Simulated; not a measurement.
# Simulated STM of Cu(110) with every third atom of each close-packed row removed, part 2 of 2

What would an STM show on Cu(110) with every third atom of each close-packed row removed at several biases?

Plane-wave DFT, PBE-D3(BJ), built-in PAW (the session's first sound run).

So far, work function, upper face (eV): step 2 (relaxation) 4.31.

### Step 3. Images and spectra (continued)

Band density in the cb plane at fractional x = 0.000, with atoms of Cu within 0.2 Å of it.

Ten steps, logarithmic in the rise over the least value, from '0' (0 Å⁻³) to '9' (13 Å⁻³), each cell a mean:
```
00000000000000147852003774102588410000000000
00000000000000123320001332001244210000000000
00000000000000001100000000000011100000000000
00000000000000000000000000000000000000000000
00000000000000012210000121000000000000000000
00000000000000136641002454100000000000000000
00000000000000259962003786200000000000000000
00000000000000247852002675200000000000000000
00000000000000123421001232100000000000000000
00000000000000001100000000000000000000000000
00000000000000000000000000000001000000000000
00000000000000012210000111000123200000000000
00000000000000136641002553001466310000000000
00000000000000259962014885102799510000000000
00000000000000147852003774102688410000000000
00000000000000123421001331001343210000000000
00000000000000001100000000000011000000000000
00000000000000000000000000000000000000000000
00000000000000012210000111000222100000000000
00000000000000136641002553001576310000000000
00000000000000259962014885102799510000000000
```
Columns run along c (16.0 Å, from fractional 0.11 to 0.83 of the cell), rows up along b (7.7 Å). Atoms in or near the plane, at fractional coordinates: Cu at (0.38, 0.00), Cu at (0.38, 0.33), Cu at (0.38, 0.67), Cu at (0.50, 0.00), Cu at (0.50, 0.33), Cu at (0.50, 0.67), Cu at (0.61, 0.00), Cu at (0.61, 0.33).

By hand: a state at energy E under a flat barrier decays with κ = 0.512 √(barrier in eV) Å⁻¹. For the window at +0.3 V the mean barrier is 4.33 − (+0.15) = 4.18 eV, so κ = 1.05 Å⁻¹ for states at the zone centre; the fit gives 1.20 Å⁻¹. It is larger, as for states with momentum along the surface, which decay faster.

Over the biases and setpoints the corrugation runs from 0.48 to 0.87 Å.

### Step 4. Another functional: hamiltonian.xc = "r2scan"

This step: plane-wave DFT, r2SCAN, built-in PAW; Tersoff-Hamann images, but for the change named below.

The geometry is kept and the functional is r2SCAN; other changes against the main runs: but for the change named below files, cutoff 420 → 500 and no dispersion term, which doesn't act on the electrons.

The input, input.yaml:

```yaml
crystal:
  lattice:
    - [3.61, 0.0, 0.0]
    - [0.0, 7.6579664403, 0.0]
    - [0.0, 0.0, 22.1053109602]
  atoms:
    - { symbol: Cu, position: [0.0, 1.7e-09, 0.384522978] }
    - { symbol: Cu, position: [0.0, 0.3333333317, 0.384522978] }
    - { symbol: Cu, position: [0.0, 0.6666666667, 0.384522978] }
    - { symbol: Cu, position: [0.5, 0.1666666667, 0.442261489] }
    - { symbol: Cu, position: [0.5, 0.5000000017, 0.442261489] }
    - { symbol: Cu, position: [0.5, 0.8333333317, 0.442261489] }
    - { symbol: Cu, position: [0.0, -0.0013476097, 0.4982042563] }
    - { symbol: Cu, position: [0.0, 0.3346809431, 0.4982042563] }
    - { symbol: Cu, position: [0.0, 0.6666666667, 0.5025149922] }
    - { symbol: Cu, position: [0.5, 0.1666666667, 0.5575795012] }
    - { symbol: Cu, position: [0.5, 0.501404323, 0.5568154123] }
    - { symbol: Cu, position: [0.5, 0.8319290103, 0.5568154123] }
    - { symbol: Cu, position: [0.0, 0.0008940093, 0.6082949075] }
    - { symbol: Cu, position: [0.0, 0.332439324, 0.6082949075] }
kpoints:
  mp_grid: { grid: [16, 8, 1] }
hamiltonian:
  xc: r2scan
scf:
  occupations: { method: fermi_dirac, width: 0.05 }
  convergence: { dr2_threshold: 1.0e-09 }
  n_extra_bands: 28
efield:
  axis: 3
  dipole_correction: true
  ramp_position: 0.97
  ramp_width: 0.06
output:
  band_densities: [{ e_range: [-1.0, 0] }, { e_range: [0, 1.0] }]
  write_potential: true
  write_density: true
  volumetric_format: npy
```

The run is started by

```
$ dft run input.yaml --threads 4 --pin off --max-ram 12288MiB --backend cpu --events-out ev --progress --plain --runs-dir out
```

Run time: 12 min. Hardware: 4 threads of Arm Neoverse V1, shared host; peak memory 7.2 GiB.

This step gave:

```yaml
energy_at_zero_smearing: -92830.5016 eV
work_function_upper_face: 4.316 eV
work_function_lower_face: 4.390 eV
dipole_along_the_normal: 0.01127 e·Å
decay_constant_at_minus_1_v: 1.208 Å⁻¹
decay_constant_at_plus_1_v: 1.084 Å⁻¹
step_between_the_vacuum_levels: -0.07378 eV
```

Tip height over the top atom over a1 and a2. Constant current at the density 5.109e-05 e/Å^3, sample bias -1 V.

Ten even steps from '_' (3.12 Å) to '@' (3.68 Å), each cell a mean:
```
%%%%%%%%%%%%%%%%########################%%%%%%%%%%%%%%
##################********************################
**************++++++++++++++++++++++++++++************
====================----------------==================
----------::::::::::::::::::::::::::::::::::::--------
....................________________..................
______________________________________________________
______________________________________________________
........................________......................
------------::::::::::::::::::::::::::::::::----------
======================------------====================
****************++++++++++++++++++++++++**************
##################********************################
%%%%%%%%%%%%%%%%########################%%%%%%%%%%%%%%
@@@@@@@@@@@@%%%%%%%%%%%%%%####%%%%%%%%%%%%%%@@@@@@@@@@
@@@@@@@@@@@@@@@@%%%%%%%%%%%%%%%%%%%%%%%%@@@@@@@@@@@@@@
@@@@@@@@@@@@@@@@%%%%%%%%%%%%%%%%%%%%%%%%@@@@@@@@@@@@@@
@@@@@@@@@@@@@@@@@@%%%%%%%%%%%%%%%%%%%%@@@@@@@@@@@@@@@@
@@@@@@@@@@@@@@@@@@%%%%%%%%%%%%%%%%%%%%@@@@@@@@@@@@@@@@
@@@@@@@@@@@@@@@@%%%%%%%%%%%%%%%%%%%%%%%%@@@@@@@@@@@@@@
@@@@@@@@@@@@@@@@%%%%%%%%%%%%%%%%%%%%%%%%@@@@@@@@@@@@@@
@@@@@@@@@@@@%%%%%%%%%%%%%%####%%%%%%%%%%%%%%@@@@@@@@@@
```
Columns: a1 from 0 to 0.963; rows upwards: a2 from 0 to 0.967.

Tip height over the top atom over a1 and a2. Constant current at the density 5.537e-05 e/Å^3, sample bias +1 V.

Ten even steps from '0' (2.92 Å) to '9' (3.74 Å), each cell a mean:
```
888888887777777777778888888
777777777777666677777777777
666666665555555555556666666
444444444444444444444444444
222222222222222222222222222
111111111111111111111111111
000000000000000000000000000
000000000000000000000000000
111111111111111111111111111
222222333333333333333322222
444444444444444444444444444
666666666666555566666666666
777777777777777777777777777
888888888877777777888888888
999998888888888888888889999
999999999999888899999999999
999999999999999999999999999
999999999999999999999999999
999999999999999999999999999
999999999999999999999999999
999999999998888889999999999
999998888888888888888889999
```
Columns: a1 from 0 to 0.963; rows upwards: a2 from 0 to 0.967.

The work function comes to 4.32 eV, -0.01 eV from the first level.

### Step 5. Another functional: hamiltonian.xc = "lda"

This step: plane-wave DFT, LDA, built-in PAW; Tersoff-Hamann images, but for the change named below.

The geometry is kept and the functional is LDA; other changes against the main runs: but for the change named below files and no dispersion term, which doesn't act on the electrons.

input.yaml: that of step 4 with these lines changed.

```diff
@@ -23,3 +23,3 @@
 hamiltonian:
-  xc: r2scan
+  xc: lda
 scf:
```

Run time: 4.9 min. Hardware: 4 threads; peak memory 5.1 GiB; 19 min of CPU time.

This step gave:

```yaml
energy_at_zero_smearing: -91771.8627 eV
work_function_upper_face: 4.679 eV
work_function_lower_face: 4.757 eV
dipole_along_the_normal: 0.01184 e·Å
decay_constant_at_minus_1_v: 1.232 Å⁻¹
decay_constant_at_plus_1_v: 1.121 Å⁻¹
step_between_the_vacuum_levels: -0.07749 eV
```

Tip height over the top atom over a1 and a2. Constant current at the density 4.931e-05 e/Å^3, sample bias -1 V.

Ten even steps from '0' (3.07 Å) to '9' (3.69 Å):
```
9888888877777777778888888
8888877777666666777778888
7777766666665566666667777
6666555555544445555555666
4444444443333333344444444
3333333222222222222333333
2221111111111111111111122
1100000000000000000000001
0000000000000000000000000
1100000000000000000000001
2221111111111111111111122
3333333222222222222333333
4444444443333333344444444
6666555555544445555555666
7777766666665566666667777
8888877777666666777778888
9888888877777777778888888
9999988888877778888889999
9999999888888888888999999
9999999988888888889999999
9999999988888888889999999
9999999988888888889999999
9999999988888888889999999
9999999988888888889999999
9999999988888888889999999
9999999888888888888999999
9999988888877778888889999
```
Columns: a1 from 0 to 0.96; rows upwards: a2 from 0 to 0.963.

Tip height over the top atom over a1 and a2. Constant current at the density 4.791e-05 e/Å^3, sample bias +1 V.

Ten even steps from '_' (2.89 Å) to '@' (3.74 Å):
```
%%%%%%%%%%%%%%%%%%%%############%%%%%%%%%%%%%%%%%%
##################################################
**************************************************
++++++++++++++++++++++++++++++++++++++++++++++++++
==================================================
--------------------------------------------------
..................................................
______________________........____________________
__________________________________________________
______________________........____________________
..................................................
--------------------------------------------------
==================================================
++++++++++++++++++++++++++++++++++++++++++++++++++
**************************************************
##################################################
%%%%%%%%%%%%%%%%%%%%############%%%%%%%%%%%%%%%%%%
@@@@@@@@%%%%%%%%%%%%%%%%%%%%%%%%%%%%%%%%%%%%@@@@@@
@@@@@@@@@@@@@@@@%%%%%%%%%%%%%%%%%%%%@@@@@@@@@@@@@@
@@@@@@@@@@@@@@@@@@@@@@@@%%%%@@@@@@@@@@@@@@@@@@@@@@
@@@@@@@@@@@@@@@@@@@@@@@@@@@@@@@@@@@@@@@@@@@@@@@@@@
@@@@@@@@@@@@@@@@@@@@@@@@@@@@@@@@@@@@@@@@@@@@@@@@@@
@@@@@@@@@@@@@@@@@@@@@@@@@@@@@@@@@@@@@@@@@@@@@@@@@@
@@@@@@@@@@@@@@@@@@@@@@@@@@@@@@@@@@@@@@@@@@@@@@@@@@
@@@@@@@@@@@@@@@@@@@@@@@@%%%%@@@@@@@@@@@@@@@@@@@@@@
@@@@@@@@@@@@@@@@%%%%%%%%%%%%%%%%%%%%@@@@@@@@@@@@@@
@@@@@@@@%%%%%%%%%%%%%%%%%%%%%%%%%%%%%%%%%%%%@@@@@@
```
Columns: a1 from 0 to 0.96; rows upwards: a2 from 0 to 0.963.

The work function comes to 4.68 eV, +0.35 eV from the first level.

### Step 6. The same run with other settings

This step: plane-wave DFT, PBE-D3(BJ), built-in PAW; Tersoff-Hamann images.

A run with a changed input: it repeats the earlier run that gave the images with kpoints.mp_grid.grid from [16, 8, 1] to [4, 2, 1]; its output block differs too.

input.yaml: that of step 5 with these lines changed.

```diff
@@ -21,5 +21,6 @@
 kpoints:
-  mp_grid: { grid: [16, 8, 1] }
+  mp_grid: { grid: [4, 2, 1] }
 hamiltonian:
-  xc: lda
+  xc: pbe
+  dispersion: d3bj
 scf:
```

Run time: 28 s. Hardware: 4 threads; peak memory 1.8 GiB.

```csv
quantity,this run,earlier run,difference
"work function, upper face (eV)",4.395,4.327,0.068
"work function, lower face (eV)",4.453,4.400,0.052
dipole along the normal (e·Å),0.008787,0.01119,-0.0024
decay constant at -1 V (Å⁻¹),1.188,1.183,0.0052
"corrugation at -1 V, setpoint from 3.5 Å (Å)",0.6425,0.6325,0.010
decay constant at +1 V (Å⁻¹),1.100,1.033,0.067
"corrugation at +1 V, setpoint from 3.5 Å (Å)",1.126,0.8700,0.26
```

What moves beyond 0.01 in its unit (for the dipole 0.5 % and 5e-5 e·Å, for corrugations under 0.1 Å a tenth of their size): dipole along the normal (-0.00241 e·Å), corrugation at +1 V, setpoint from 3.5 Å (+0.256 Å), work function, upper face (+0.068 eV), decay constant at +1 V (+0.0672 Å⁻¹) and work function, lower face (+0.0522 eV), among others.

The change shows in the results, which are not taken further.

### Step 7. The same run with other settings

Another changed input: it repeats the earlier run that gave the images with scf.occupations.method from fermi_dirac to cold, scf.occupations.width from 0.05 to 0.005 and accuracy to high; its output block differs too.

input.yaml: that of step 6 with these lines changed.

```diff
@@ -21,3 +21,3 @@
 kpoints:
-  mp_grid: { grid: [4, 2, 1] }
+  mp_grid: { grid: [16, 8, 1] }
 hamiltonian:
@@ -26,3 +26,3 @@
 scf:
-  occupations: { method: fermi_dirac, width: 0.05 }
+  occupations: { method: cold, width: 0.005 }
   convergence: { dr2_threshold: 1.0e-09 }
@@ -39 +39,2 @@
   volumetric_format: npy
+accuracy: high
```

Wall time 4.8 min (4 threads); peak memory 5.2 GiB.

Numbers from this step:

```yaml
work_function_upper_face: 4.352 eV
work_function_lower_face: 4.425 eV
dipole_along_the_normal: 0.01115 e·Å
decay_constant_at_minus_1_v: 1.183 Å⁻¹
decay_constant_at_plus_1_v: 1.062 Å⁻¹
step_between_the_vacuum_levels: -0.07300 eV
```

Tip height over the top atom over a1 and a2. Constant current at the density 5.717e-05 e/Å^3, sample bias -1 V.

Values in Å, 12 rows by 16 columns, each cell a mean:
```
3.60 3.60 3.59 3.57 3.56 3.54 3.52 3.51 3.51 3.51 3.53 3.55 3.56 3.58 3.59 3.60
3.48 3.47 3.46 3.45 3.43 3.41 3.40 3.39 3.39 3.39 3.41 3.42 3.44 3.45 3.47 3.47
3.28 3.28 3.27 3.26 3.24 3.23 3.22 3.21 3.21 3.22 3.22 3.24 3.25 3.26 3.27 3.28
3.13 3.13 3.12 3.12 3.11 3.10 3.09 3.09 3.09 3.09 3.09 3.10 3.11 3.12 3.13 3.13
3.18 3.17 3.17 3.16 3.15 3.14 3.13 3.13 3.12 3.13 3.13 3.14 3.15 3.16 3.17 3.18
3.36 3.35 3.35 3.33 3.32 3.30 3.29 3.28 3.28 3.29 3.30 3.31 3.33 3.34 3.35 3.36
3.54 3.53 3.52 3.51 3.49 3.47 3.46 3.45 3.45 3.45 3.46 3.48 3.50 3.52 3.53 3.54
3.64 3.63 3.62 3.61 3.59 3.57 3.55 3.54 3.54 3.55 3.56 3.58 3.60 3.61 3.63 3.64
3.68 3.68 3.67 3.65 3.63 3.61 3.60 3.58 3.58 3.59 3.60 3.62 3.64 3.66 3.67 3.68
3.69 3.69 3.68 3.66 3.64 3.62 3.60 3.59 3.59 3.60 3.61 3.63 3.65 3.67 3.68 3.69
3.69 3.69 3.68 3.66 3.64 3.62 3.60 3.59 3.59 3.59 3.61 3.63 3.65 3.67 3.68 3.69
3.67 3.67 3.66 3.64 3.62 3.60 3.59 3.57 3.57 3.58 3.59 3.61 3.63 3.65 3.66 3.67
```
Columns: a1 from 0 to 0.967; rows upwards: a2 from 0 to 0.967.

Tip height over the top atom over a1 and a2. Constant current at the density 5.881e-05 e/Å^3, sample bias +1 V.

Ten even steps from '0' (2.88 Å) to '9' (3.75 Å), each cell a mean:
```
888888888887777777778888888888
777777777777777777777777777777
666666666666555555566666666666
444444444444444444444444444444
333333333333333333333333333333
111111111111111111111111111111
000000000000000000000000000000
000000000000000000000000000000
111111111111111111111111111111
333333333333333333333333333333
444444444444444444444444444444
666666666666666666666666666666
777777777777777777777777777777
888888888888777777788888888888
999999988888888888888888999999
999999999999888888899999999999
999999999999999999999999999999
999999999999999999999999999999
999999999999999999999999999999
999999999999999999999999999999
999999999998888888889999999999
999999988888888888888888999999
```
Columns: a1 from 0 to 0.967; rows upwards: a2 from 0 to 0.967.

```csv
quantity,this run,earlier run,difference
"work function, upper face (eV)",4.352,4.327,0.025
"work function, lower face (eV)",4.425,4.400,0.024
dipole along the normal (e·Å),0.01115,0.01119,-4.0e-5
decay constant at -1 V (Å⁻¹),1.183,1.183,1.9e-4
"corrugation at -1 V, setpoint from 3.5 Å (Å)",0.6286,0.6325,-0.0038
decay constant at +1 V (Å⁻¹),1.062,1.033,0.028
"corrugation at +1 V, setpoint from 3.5 Å (Å)",0.8930,0.8700,0.023
```

What moves beyond 0.01 in its unit (for the dipole 0.5 % and 5e-5 e·Å, for corrugations under 0.1 Å a tenth of their size): decay constant at +1 V (+0.0284 Å⁻¹), work function, upper face (+0.0245 eV), work function, lower face (+0.0243 eV) and corrugation at +1 V, setpoint from 3.5 Å (+0.023 Å).

### Step 8. Outcome

```
work function                                                         : 4.33 eV
filled states, sample bias -0.3 V, setpoint the mean density at 3.5 Å : corrugation 0.48 Å, highest over Cu
filled states, sample bias -1 V, setpoint the mean density at 3.5 Å   : corrugation 0.63 Å, highest 1.3 Å off the nearest upper atom (Cu)
filled states, sample bias -2 V, setpoint the mean density at 3.5 Å   : corrugation 0.66 Å, highest 1.3 Å off the nearest upper atom (Cu)
empty states, sample bias +0.3 V, setpoint the mean density at 3.5 Å  : corrugation 0.57 Å, highest 1.3 Å off the nearest upper atom (Cu)
empty states, sample bias +1 V, setpoint the mean density at 3.5 Å    : corrugation 0.87 Å, highest 1.3 Å off the nearest upper atom (Cu)
empty states, sample bias +2 V, setpoint the mean density at 3.5 Å    : corrugation 0.74 Å, highest 1.3 Å off the nearest upper atom (Cu)
```

In words: The bright spots lie over Cu or, by bias and height, over a site between the upper atoms in the filled states and over a site between the upper atoms in the empty states, with corrugations from 0.48 to 0.87 Å. Between 3 and 5 Å the density falls as exp(−2κz) with κ from 0.93 to 1.22 Å⁻¹, so the current drops by a factor of 6.4 to 11 per ångström. The Tersoff-Hamann model takes an s-wave tip and leaves out forces between tip and sample. The in-plane cell was held at the value typed in, not relaxed.

[Logs are printed without paths, hosts, clocks, repeated set-up lines and the standing remarks that a program may print on its own settings, such as how far it seeks lower states.]

[Hosts, paths, dates, database ids (printed as entryN), source tags and the programs' standing remarks are cut or masked in the printed files.]
